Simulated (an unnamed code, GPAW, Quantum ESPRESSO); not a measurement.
# Effective band structure of K2BrCl (Br on 50 % of the Cl sites, one arrangement), part 2 of 8

Wanted: the spectral function A(k,E) of K2BrCl (Br on 50 % of the Cl sites, one arrangement) along the parent's path.

unnamed code, Quantum ESPRESSO 7.5 and GPAW 26.7.0; DFT, LDA, plane-wave PAW, default files, scalar-relativistic (the session's first sound run).

So far: Set-up; Relaxing the atoms.

The structure was built from a prototype and need not be the compound's stable phase.

**3. Effective bands**

The supercell folds the bands of 8 small cells together. Projecting each state on the small cell's wave vectors undoes that and gives the initial-state part of what angle-resolved photoemission maps, without matrix elements.

File input.yaml:

```yaml
crystal:
  lattice:
    - [0.0, -6.44647, -6.44647]
    - [6.44647, 6.44647, 0.0]
    - [6.44647, 0.0, 6.44647]
  atoms:
    - { symbol: K, position: [0.4891265113, -0.0036244962, -0.0036244962] }
    - { symbol: K, position: [0.4963755038, 0.5036244962, -0.0108734887] }
    - { symbol: K, position: [0.4963755038, -0.0108734887, 0.5036244962] }
    - { symbol: K, position: [0.4963755038, 0.5036244962, 0.5036244962] }
    - { symbol: K, position: [0.0036244962, -0.0036244962, -0.0036244962] }
    - { symbol: K, position: [0.0036244962, 0.5108734887, -0.0036244962] }
    - { symbol: K, position: [0.0036244962, -0.0036244962, 0.5108734887] }
    - { symbol: K, position: [0.0108734887, 0.5036244962, 0.5036244962] }
    - { symbol: Br, position: [0.25, 0.25, 0.25] }
    - { symbol: Cl, position: [0.25, 0.75, 0.25] }
    - { symbol: Cl, position: [0.25, 0.25, 0.75] }
    - { symbol: Cl, position: [0.25, 0.75, 0.75] }
    - { symbol: Br, position: [0.75, 0.25, 0.25] }
    - { symbol: Br, position: [0.75, 0.75, 0.25] }
    - { symbol: Br, position: [0.75, 0.25, 0.75] }
    - { symbol: Cl, position: [0.75, 0.75, 0.75] }
kpoints:
  mp_grid: { grid: [4, 4, 4] }
scf:
  occupations: { method: fermi_dirac, width: 0.02 }
  n_extra_bands: 27
hamiltonian:
  xc: lda
  pseudopotentials: { kind: paw }
output:
  forces: true
  stress: true
  dos:
    projected: true
    de: 0.05
    e_range: [-30, 12]
    method: { smearing: { sigma: 0.1, scheme: gaussian } }
  eigenstates:
    kpoints:
      - [0.0, 0.0, 0.0]
      - [-0.1, 0.1, 0.0]
      - [-0.2, 0.2, 0.0]
      - [-0.3, 0.3, 0.0]
      - [-0.4, 0.4, 0.0]
      - [-0.5, 0.5, 0.0]
      # [... 31 more points ...]
      - [0.0, 0.25, 0.25]
      - [0.0, 0.125, 0.125]
    e_range: [-12.0, 8.0]
    unfold: { supercell_matrix: [[-2, 0, 0], [0, 0, 2], [0, 2, 0]] }
  write_density: true
  write_potential: true
  elf: true
  volumetric_format: npy
```

Started as:

```sh
$ dft run input.yaml --threads 4 --pin off --max-ram 14336MiB --backend cpu --events-out ev --progress --plain --runs-dir out
```

Numbers of over 12 decimals in the logs are rounded to 6 here.

What it wrote:

```text
[...]
Crystal: 16 atoms, lattice volume = 535.792 Å³
Basis set: ecut = 420 eV, 10489 PW (Γ)
Bands: 91, of which v1, the nominal top of the filled ones, is band 64 counted from 1 (63 counted from 0)
Symmetry: 48 space group operations
[...]
k-points: 8 of 64
[...]
SCF iter   1: F=—  HF=-26951.384610 eV  |F-HF|=—  |Δ(HF+E_count)|=         —  Δρ=5.57e-3  dr2=1.51e-1  ethr=1.77e-3  ⟨swp⟩=7.2  Hψ=3652  notcnv=0  defer=99
[...]
SCF iter   6: F=-26951.333566 eV  HF=-26951.333566 eV  |F-HF|=5.38e-8  |Δ(HF+E_count)|=   2.16e-6  Δρ=2.86e-6  dr2=4.77e-8  ethr=7.81e-11  ⟨swp⟩=29.5  Hψ=8109  notcnv=0
SCF 1 converged in 6 iterations: F = -26951.333566 eV  dr2 = 4.77e-8
[...]
NSCF: frozen V_eff on 39 k-points
SCF converged after 6 iterations
Free energy (F): -26951.333566 eV
[...]
Internal energy: -26951.333566 eV  (E = F + TS)
E sigma→0 (E₀):  -26951.333566 eV
Fermi energy:    2.976104 eV
[...]
--- Forces (eV/Å), atoms counted from 1 ---
  atom   1  K     -0.01035952     0.01035952     0.01035952
  atom   2  K     -0.01035952     0.01035952    -0.01035952
  atom   3  K     -0.01035952    -0.01035952     0.01035952
  atom   4  K      0.01035952     0.01035952     0.01035952
  atom   5  K     -0.01035952    -0.01035952    -0.01035952
  atom   6  K      0.01035952     0.01035952    -0.01035952
  atom   7  K      0.01035952    -0.01035952     0.01035952
  atom   8  K      0.01035952    -0.01035952    -0.01035952
  atom   9  Br     0.00000000    -0.00000000    -0.00000000
  atom  10  Cl     0.00000000    -0.00000000    -0.00000000
  atom  11  Cl     0.00000000    -0.00000000    -0.00000000
  atom  12  Cl     0.00000000    -0.00000000     0.00000000
  atom  13  Br     0.00000000     0.00000000     0.00000000
  atom  14  Br     0.00000000     0.00000000     0.00000000
  atom  15  Br     0.00000000    -0.00000000    -0.00000000
  atom  16  Cl     0.00000000    -0.00000000     0.00000000
  max |Σ_I F_I| component: 1.04e-17 eV/Å
--- Stress (GPa, compression-positive) ---
       -1.795093       0.000000      -0.000000
       -0.000000      -1.795093       0.000000
       -0.000000       0.000000      -1.795093
  P = ⅓ Tr σ = -1.7951 GPa (-17.951 kbar)
--- Band table (eV; the first three rows and the last of 8) ---
  k-point 0: bands = [... 60 lower, 0.6254, 0.8432, 0.8432, 0.8432, 5.0675, 6.5549, 6.5582, 6.5582, ... 23 higher]
  k-point 1: bands = [... 60 lower, 0.6234, 0.6511, 0.8074, 0.8074, 5.4666, 6.8063, 6.8127, 6.8127, ... 23 higher]
  k-point 2: bands = [... 60 lower, 0.5451, 0.6214, 0.7680, 0.7680, 6.3395, 6.3711, 7.3357, 7.3357, ... 23 higher]
  k-point 7: bands = [... 60 lower, 0.5857, 0.5857, 0.7113, 0.7113, 6.8858, 6.8858, 6.9405, 6.9405, ... 23 higher]
```

The job ended after 53 s (4 threads of Arm Neoverse V2, shared host; peak memory 1.9 GiB; 3.5 min of CPU time).

The column dr2 measures how far the density is from self-consistency, as an energy; F and HF (Harris–Foulkes) agree once it is small.

Numbers from this step:

* pressure: -1.795 GPa
* gap on the k-mesh: 4.224 eV
* zero of energy: valence-band maximum
* share of occupied states in no projected shell: 0.0038 of the occupied states in the window

A(k,E), total over k along the path and E. Zero: valence-band maximum.

Ten even steps from '_' (0.00 eV⁻¹) to '@' (2.83 eV⁻¹), each cell a mean:
```
**##%%++..__....::====----==**##**********--____..--==::::..
@@@@==______....----::--::..--##@@@@@@##--------------==--..
::::--::..::--::....::--==----::::....::....::::--====--..::
______--++--::::--::::____::..__________::::....______..--::
____::::____....____________::::______::..________________..
----__________________________..------______________________
____________________________________________________________
____________________________________________________________
____________________________________________________________
____________________________________________________________
##**++==--------::::....::--==++####**==--::::::::......::--
----++++****######%%%%%%##****++------++****++++**%%%%%%####
________....................____________..::----::..........
____________________________________________________________
____________________________________________________________
____________________________________________________________
____________________________________________________________
____________________________________________________________
____________________________________________________________
____________________________________________________________
____________________________________________________________
____________________________________________________________
```
Columns: k along the path (Å⁻¹) from 0 to 4.37 (not evenly spaced); rows upwards: E (eV) from -9.57 to 8.94.

Peaks of A(k,E) at the labelled points: for each region the eleven nearest the zero at most, each over 6 % of that point's highest, and the highest may be left out; weight and spread sum the levels within three half widths or 0.3 eV, so near peaks share levels. Peaks of the spectral function:

| point | weight on | E (eV) | A (1/eV) | weight near the peak | rms spread of levels (eV) |
| --- | --- | --- | --- | --- | --- |
| Γ | total | -0.67 | 1.235 | 0.827 | 0.179 |
| Γ | total | -0.01 | 4.698 | 2.534 | 0.123 |
| Γ | total | 4.23 | 2.117 | 0.989 | 0 |
| Γ | total | 7.57 | 6.374 | 2.968 | 0.033 |
| Γ | total | 8.45 | 4.346 | 1.966 | 0 |
| X | total | -0.93 | 2.261 | 1.549 | 0.151 |
| X | total | -0.71 | 2.227 | 2.31 | 0.26 |
| X | total | -0.31 | 2.769 | 2.042 | 0.198 |
| X | total | 5.71 | 2.137 | 0.992 | 0.002 |
| X | total | 7.23 | 2.142 | 0.987 | 0.008 |
| U | total | -0.81 | 3.469 | 2.658 | 0.2 |
| U | total | 6.45 | 2.081 | 0.979 | 0.035 |
| U | total | 8.23 | 3.768 | 1.865 | 0.036 |
| U | total | 8.95 | 0.477 | 0.147 | 0.039 |
| K | total | -0.81 | 3.469 | 2.658 | 0.2 |
| K | total | 6.45 | 2.081 | 0.979 | 0.035 |
| K | total | 8.23 | 3.768 | 1.865 | 0.036 |
| K | total | 8.95 | 0.477 | 0.147 | 0.039 |
| L | total | -1.37 | 2.154 | 1.002 | 0.091 |
| L | total | -0.69 | 2.47 | 1.561 | 0.153 |
| L | total | 6.53 | 2.115 | 0.985 | 0.004 |
| L | total | 7.91 | 1.871 | 0.965 | 0.066 |
| W | total | -0.81 | 3.939 | 2.997 | 0.196 |
| W | total | 7.25 | 3.916 | 1.903 | 0.036 |
| W | total | 8.37 | 2.175 | 1.109 | 0.151 |
| W | total | 8.85 | 0.781 | 0.306 | 0.056 |

Edge weights, by row:

| state (among the solved points) | E (eV) | k1 | k2 | k3 | weight |
| --- | --- | --- | --- | --- | --- |
| valence top | 0 | 0 | 0 | 0 | 0.708 |
| valence top | 0 | 0 | 0.5 | 0 | 0.064 |
| valence top | 0 | 0.5 | 0.5 | 0.5 | 0.064 |
| valence top | 0 | 0.5 | 0 | 0 | 0.064 |
| conduction bottom | 4.224 | 0 | 0 | 0 | 0.989 |

The DOS has structure finer than the step of the table below, so its rows give means over 2 eV, whole bins alone (the curve runs from -27.8 to 8.66 eV). Peaks (eV: height): total -27.3: 79.8, -11.0: 173, -0.7: 51.4, -0.3: 53.2; K 3p -11.0: 171; Cl 3p -0.7: 43.1; Br 4p -0.3: 44.1; Cl 3s -12.5: 27.9.

* holds the states left over by the projection beside any projected weight of its own. Table of DOS by E, zero at the valence-band maximum; means over each step; 7 of 9 lines; values in states/eV/cell:

| E (eV) | total | K 3p | Cl 3p | Br 4p | Cl 3s | Br 4s | K 4s |
| --- | --- | --- | --- | --- | --- | --- | --- |
| -14 | 0 | 0 | 0 | 0 | 0 | 0 | 0 |
| -12 | 19.2 | 11.8 | 0.0422 | 0.0434 | 3.48 | 3.39 | 0.485 |
| -10 | 12.8 | 12.0 | 0.0254 | 0.0278 | 0.328 | 0.352 | 0.00574 |
| -8 | 0 | 0 | 0 | 0 | 0 | 0 | 0 |
| -6 | 0 | 0 | 0 | 0 | 0 | 0 | 0 |
| -4 | 0 | 0 | 0 | 0 | 0 | 0 | 0 |
| -2 | 4.66 | 0 | 3.35 | 0.828 | 0.00564 | 0.00787 | 0.402 |
| 0 | 19.3 | 0 | 8.13 | 10.6 | 0.00726 | 0.0100 | 0.267 |
| 2 | 0 | 0 | 0 | 0 | 0 | 0 | 0 |
| 4 | 0.245 | 0 | 0.00467 | 0.00604 | 0.0185 | 0.0249 | 0.185 |
| 6 | 8.63 | 0 | 0.147 | 0.155 | 0.120 | 0.154 | 2.57 |

This run's widths, added to any smearing of the DOS itself: Gaussian 0.35 eV, Lorentzian 0.2 eV plus 0.05 an eV of depth. The intensity by binding energy, zero at the valence-band maximum; values in % of the maximum within 13 eV:

| binding energy (eV) | 21.2 eV | 40.8 eV | 1486.7 eV | 5414.7 eV |
| --- | --- | --- | --- | --- |
| 0 | 46.9 | 40.4 | 40.2 | 52.6 |
| 2 | 3.52 | 3.07 | 2.61 | 2.64 |
| 4 | 0.443 | 0.742 | 0.779 | 0.842 |
| 6 | 0.170 | 0.875 | 0.990 | 1.04 |
| 8 | 0.0893 | 2.07 | 2.29 | 2.21 |
| 10 | - | 16.6 | 17.2 | 14.1 |
| 12 | - | 25.0 | 37.9 | 59.0 |
| 14 | - | 3.14 | 4.71 | 7.07 |
| 16 | - | 0.926 | 1.39 | 1.91 |
| 18 | - | 0.452 | 0.834 | 1.18 |
| 20 | - | 0.269 | 0.761 | 1.17 |
| 22 | - | 0.179 | 1.02 | 1.70 |
| 24 | - | 0.128 | 2.17 | 3.77 |
| 26 | - | 0.0966 | 10.2 | 18.2 |

Maxima picked by a test of local sharpness, so broad peaks and shoulders can be missing; peaks within 0.45 eV of a curve's cut are left out. Valence peaks, by row:

| photon energy (eV) | binding energy (eV) | height (% of the maximum within 13 eV) | main shell | its share (%) |
| --- | --- | --- | --- | --- |
| 21.2 | 0.4671 | 100 | Br 4p | 66 |
| 40.8 | 12.32 | 24.98 | K 3p | 46.48 |
| 40.8 | 10.97 | 100 | K 3p | 96.65 |
| 40.8 | 0.4171 | 84.43 | Br 4p | 73.28 |
| 1487 | 27.32 | 36.5 | K 3s | 99.65 |
| 1487 | 12.37 | 44.96 | Br 4s | 38.52 |
| 1487 | 10.97 | 100 | K 3p | 92.19 |
| 1487 | 0.3671 | 79.84 | Br 4p | 83.95 |
| 5415 | 27.32 | 64.99 | K 3s | 99.76 |
| 5415 | 12.37 | 80.94 | Br 4s | 57.26 |
| 5415 | 11.02 | 75.29 | K 3p | 77.91 |
| 5415 | 0.3671 | 100 | Br 4p | 92.38 |

The intensity has structure finer than the step of the table below, so its rows give means over 2 eV, whole bins alone (the curve runs from -27.8 to 1.46 eV). Peaks (eV: height): Br K-beta valence -0.4: 99.9; Br L3-N1 -12.3: 99.9; Cl K-beta -0.8: 99.9; Cl L2,3 -12.4: 99.1.

Shapes are the site's partial DOS without matrix elements, which overweights lines from ligand s bands. The intensity by emission energy less the core level's binding energy, zero at the valence-band maximum; means over each step; values in % of the unpolarised maximum:

| emission energy less the core level's binding energy (eV) | Br K-beta valence | Br L3-N1 | Cl K-beta | Cl L2,3 |
| --- | --- | --- | --- | --- |
| -26 | 0.295 | 0.427 | 0.0367 | 0.0879 |
| -24 | 0.326 | 0.581 | 0.0339 | 0.119 |
| -22 | 0.382 | 0.843 | 0.0392 | 0.174 |
| -20 | 0.464 | 1.34 | 0.0477 | 0.279 |
| -18 | 0.580 | 2.44 | 0.0601 | 0.521 |
| -16 | 0.754 | 5.82 | 0.0796 | 1.33 |
| -14 | 1.05 | 26.8 | 0.119 | 10.3 |
| -12 | 1.66 | 75.5 | 0.325 | 48.7 |
| -10 | 2.23 | 20.4 | 0.372 | 6.67 |
| -8 | 3.08 | 4.96 | 0.349 | 0.953 |
| -6 | 5.48 | 2.18 | 0.655 | 0.416 |
| -4 | 12.9 | 1.25 | 1.87 | 0.236 |
| -2 | 46.9 | 1.05 | 26.3 | 0.249 |
| 0 | 83.0 | 0.868 | 41.3 | 0.244 |

ELF in the ac plane at fractional y = 0.250, with atoms of Br and Cl within 0.2 Å of it. It is the smooth field of the valence electrons, not physical close to the nuclei.

Values, 13 rows by 16 columns, each cell a mean:
```
0.03 0.01 0.02 0.07 0.26 0.39 0.33 0.11 0.01 0.01 0.02 0.12 0.35 0.50 0.46 0.20
0.04 0.02 0.20 0.60 0.80 0.82 0.73 0.31 0.02 0.03 0.30 0.68 0.83 0.85 0.78 0.44
0.03 0.23 0.71 0.81 0.68 0.85 0.76 0.25 0.03 0.34 0.77 0.67 0.31 0.73 0.80 0.38
0.08 0.58 0.85 0.68 0.66 0.83 0.51 0.06 0.15 0.68 0.84 0.28 0.34 0.81 0.61 0.12
0.15 0.65 0.84 0.85 0.78 0.48 0.08 0.02 0.26 0.73 0.86 0.83 0.81 0.58 0.15 0.01
0.08 0.37 0.52 0.46 0.23 0.04 0.01 0.02 0.15 0.49 0.63 0.56 0.32 0.08 0.01 0.01
0.02 0.03 0.04 0.04 0.10 0.19 0.18 0.07 0.03 0.07 0.09 0.06 0.09 0.19 0.19 0.08
0.04 0.01 0.09 0.41 0.67 0.75 0.68 0.35 0.04 0.01 0.09 0.39 0.67 0.75 0.69 0.36
0.04 0.13 0.58 0.81 0.71 0.82 0.81 0.44 0.04 0.13 0.58 0.81 0.71 0.82 0.81 0.44
0.07 0.53 0.83 0.37 0.11 0.74 0.74 0.23 0.07 0.53 0.83 0.37 0.11 0.74 0.74 0.23
0.22 0.73 0.85 0.57 0.69 0.78 0.38 0.04 0.22 0.73 0.85 0.57 0.70 0.78 0.38 0.04
0.23 0.66 0.80 0.79 0.64 0.29 0.03 0.02 0.24 0.67 0.80 0.79 0.64 0.28 0.03 0.02
0.06 0.24 0.33 0.25 0.09 0.02 0.02 0.01 0.07 0.26 0.33 0.24 0.09 0.04 0.04 0.02
```
Columns run along a (9.1 Å), rows up along c (9.1 Å). Atoms in or near the plane, at fractional coordinates: Br at (0.25, 0.25), Cl at (0.25, 0.75), Br at (0.75, 0.25), Br at (0.75, 0.75).

Electrostatic potential energy in the ac plane at fractional y = 0.250, with atoms of Br and Cl within 0.2 Å of it. With pseudopotentials it is smooth inside the atoms' cores, unlike the true potential.

Values in eV, 13 rows by 16 columns, each cell a mean:
```
  7   7   7   7   7   7   7   7   7   7   7   7   7   7   7   7
  7   7   7   6  -1  -1   5   7   7   7   7   4  -5  -5   4   7
  7   7   3 -22 -43 -24   4   7   7   7   1 -35 -62 -39   2   7
  7   6 -10 -45 -41  -8   7   7   7   6 -18 -64 -59 -15   6   7
  7   6  -1 -10  -1   6   7   7   7   5  -6 -19  -5   6   7   7
  7   7   7   7   7   7   6   7   7   7   6   6   7   7   7   7
  7   7   7   7   7   7   7   7   7   7   7   7   7   7   7   7
  7   6   7   7   5   4   6   7   7   7   7   7   5   4   6   7
  7   7   6  -8 -35 -24   2   7   7   7   6  -8 -35 -24   2   7
  7   6  -9 -58 -67 -33   4   7   7   6  -9 -58 -67 -33   4   7
  7   5 -17 -50 -32   0   7   7   7   5 -17 -50 -32   0   7   7
  7   6   3   2   5   7   7   7   7   6   3   2   5   7   7   7
  7   7   7   7   7   7   7   7   7   7   7   7   7   7   7   7
```
Columns run along a (9.1 Å; values clipped at the 3rd and 97th percentile), rows up along c (9.1 Å). Atoms in or near the plane, at fractional coordinates: Br at (0.25, 0.25), Cl at (0.25, 0.75), Br at (0.75, 0.25), Br at (0.75, 0.75).

Valence density in the ac plane at fractional y = 0.250, with atoms of Br and Cl within 0.2 Å of it. It is the smooth field of the valence electrons, not physical close to the nuclei.

Values in e/Å³, 13 rows by 16 columns, each cell a mean:
```
0.0 0.0 0.0 0.0 0.1 0.1 0.1 0.0 0.0 0.0 0.0 0.0 0.1 0.1 0.1 0.0
0.0 0.0 0.0 0.2 0.5 0.6 0.2 0.1 0.0 0.0 0.1 0.2 0.5 0.6 0.3 0.1
0.0 0.0 0.3 1.2 1.4 1.3 0.3 0.0 0.0 0.1 0.4 0.9 0.8 1.0 0.4 0.1
0.0 0.1 0.9 1.4 1.2 0.8 0.1 0.0 0.0 0.2 0.8 0.8 0.8 0.7 0.2 0.0
0.0 0.2 0.6 0.9 0.5 0.1 0.0 0.0 0.0 0.2 0.6 0.8 0.5 0.2 0.0 0.0
0.0 0.1 0.1 0.1 0.1 0.0 0.0 0.0 0.0 0.1 0.1 0.1 0.1 0.0 0.0 0.0
0.0 0.0 0.0 0.0 0.0 0.0 0.0 0.0 0.0 0.0 0.0 0.0 0.0 0.0 0.0 0.0
0.0 0.0 0.0 0.1 0.2 0.3 0.2 0.1 0.0 0.0 0.0 0.1 0.2 0.3 0.2 0.1
0.0 0.0 0.2 0.6 0.9 0.9 0.4 0.1 0.0 0.0 0.2 0.6 0.9 0.9 0.4 0.1
0.0 0.1 0.6 0.8 0.6 0.9 0.3 0.0 0.0 0.1 0.6 0.8 0.6 0.9 0.3 0.0
0.0 0.2 0.8 1.0 0.9 0.4 0.1 0.0 0.0 0.2 0.8 1.0 0.9 0.4 0.1 0.0
0.0 0.1 0.3 0.4 0.2 0.1 0.0 0.0 0.0 0.1 0.3 0.4 0.2 0.1 0.0 0.0
0.0 0.0 0.1 0.0 0.0 0.0 0.0 0.0 0.0 0.0 0.1 0.0 0.0 0.0 0.0 0.0
```
Columns run along a (9.1 Å), rows up along c (9.1 Å). Atoms in or near the plane, at fractional coordinates: Br at (0.25, 0.25), Cl at (0.25, 0.75), Br at (0.75, 0.25), Br at (0.75, 0.75).

Recipe: projected DOS times atomic cross section and asymmetry factor (unpolarised light, 45° from the beam), occupied states only, Fermi edge at 77 K, a Lorentzian width of 0.2 eV growing by 0.05 eV per eV of binding energy, and a resolution of 0.35 eV. Curves are cut 10 eV under the photon energy, above any shell that the free atom's threshold puts out of reach, or at the lower edge of the window: 10 eV at 21.2 eV, 26.3 eV at 40.8 eV, 27.9 eV at 1486.7 eV and 27.9 eV at 5414.7 eV. A star in tables and legends marks shells that hold the states left over by the projection (0.4 % of the filled ones), a stand-in for orbitals that the files don't project on. Matrix elements of the solid and inelastic losses aren't modelled, nor non-dipole terms, which matter above 3 keV.

How the area divides among the shells (%):

| shell | 21.2 eV | 40.8 eV | 1486.7 eV | 5414.7 eV |
| --- | --- | --- | --- | --- |
| K 3s | 0.0 | 0.0 | 18.3 | 26.6 |
| K 3p | 0.0 | 51.1 | 37.9 | 19.6 |
| Br 4s | 0.0 | 2.1 | 8.2 | 17.8 |
| Br 4p | 53.6 | 23.0 | 18.6 | 20.8 |
| Cl 3s | 0.0 | 6.4 | 8.2 | 10.9 |
| Cl 3p | 46.3 | 17.2 | 8.7 | 4.0 |

States with weight above 0.08 nearest the zero at Γ of the zone, within the window kept, -1.4 to 9.1 eV (levels that the program groups as degenerate share a row):

| E (eV) | weight, total |
| --- | --- |
| -0.69 | 0.42 |
| -0.33 | 0.41 |
| 0.00 | 2.12 |
| 4.22 | 0.99 |
| 7.57 | 2.94 |
| 8.46 | 1.97 |

States with weight above 0.08 nearest the zero at X of the zone, within the window kept, -1.4 to 9.1 eV (levels that the program groups as degenerate share a row):

| E (eV) | weight, total |
| --- | --- |
| -0.98 | 0.59 |
| -0.89 | 0.30 |
| -0.69 | 0.21 |
| -0.69 | 0.42 |
| -0.33 | 0.71 |
| -0.22 | 0.58 |
| 5.71 | 0.33 |
| 5.71 | 0.66 |
| 7.24 | 0.99 |

States with weight above 0.08 nearest the zero at U of the zone, within the window kept, -1.4 to 9.1 eV (levels that the program groups as degenerate share a row):

| E (eV) | weight, total |
| --- | --- |
| -0.96 | 0.22 |
| -0.89 | 0.50 |
| -0.79 | 0.18 |
| -0.79 | 0.59 |
| -0.67 | 0.36 |
| -0.53 | 0.15 |
| -0.46 | 0.10 |
| -0.43 | 0.11 |
| -0.39 | 0.24 |
| -0.25 | 0.25 |

States with weight above 0.08 nearest the zero at K of the zone, within the window kept, -1.4 to 9.1 eV (levels that the program groups as degenerate share a row):

| E (eV) | weight, total |
| --- | --- |
| -0.96 | 0.22 |
| -0.89 | 0.50 |
| -0.79 | 0.18 |
| -0.79 | 0.59 |
| -0.67 | 0.36 |
| -0.53 | 0.15 |
| -0.46 | 0.10 |
| -0.43 | 0.11 |
| -0.39 | 0.24 |
| -0.25 | 0.25 |

The largest force component on a free atom is 0.010 eV/Å, so the atoms are at rest for these settings too.

(Continued in part 3 of 8.)

[Logs are printed without paths, hosts, clocks, repeated set-up lines and the standing remarks that a program may print on its own settings, such as how far it seeks lower states.]

[Hosts, paths, dates, database ids (printed as entryN), source tags and the programs' standing remarks are cut or masked in the printed files.]

[Maps of the electrostatic potential energy from the unnamed code leave out the sawtooth potential of an applied field or a dipole correction, so their vacuum need not be flat; work functions include it.]
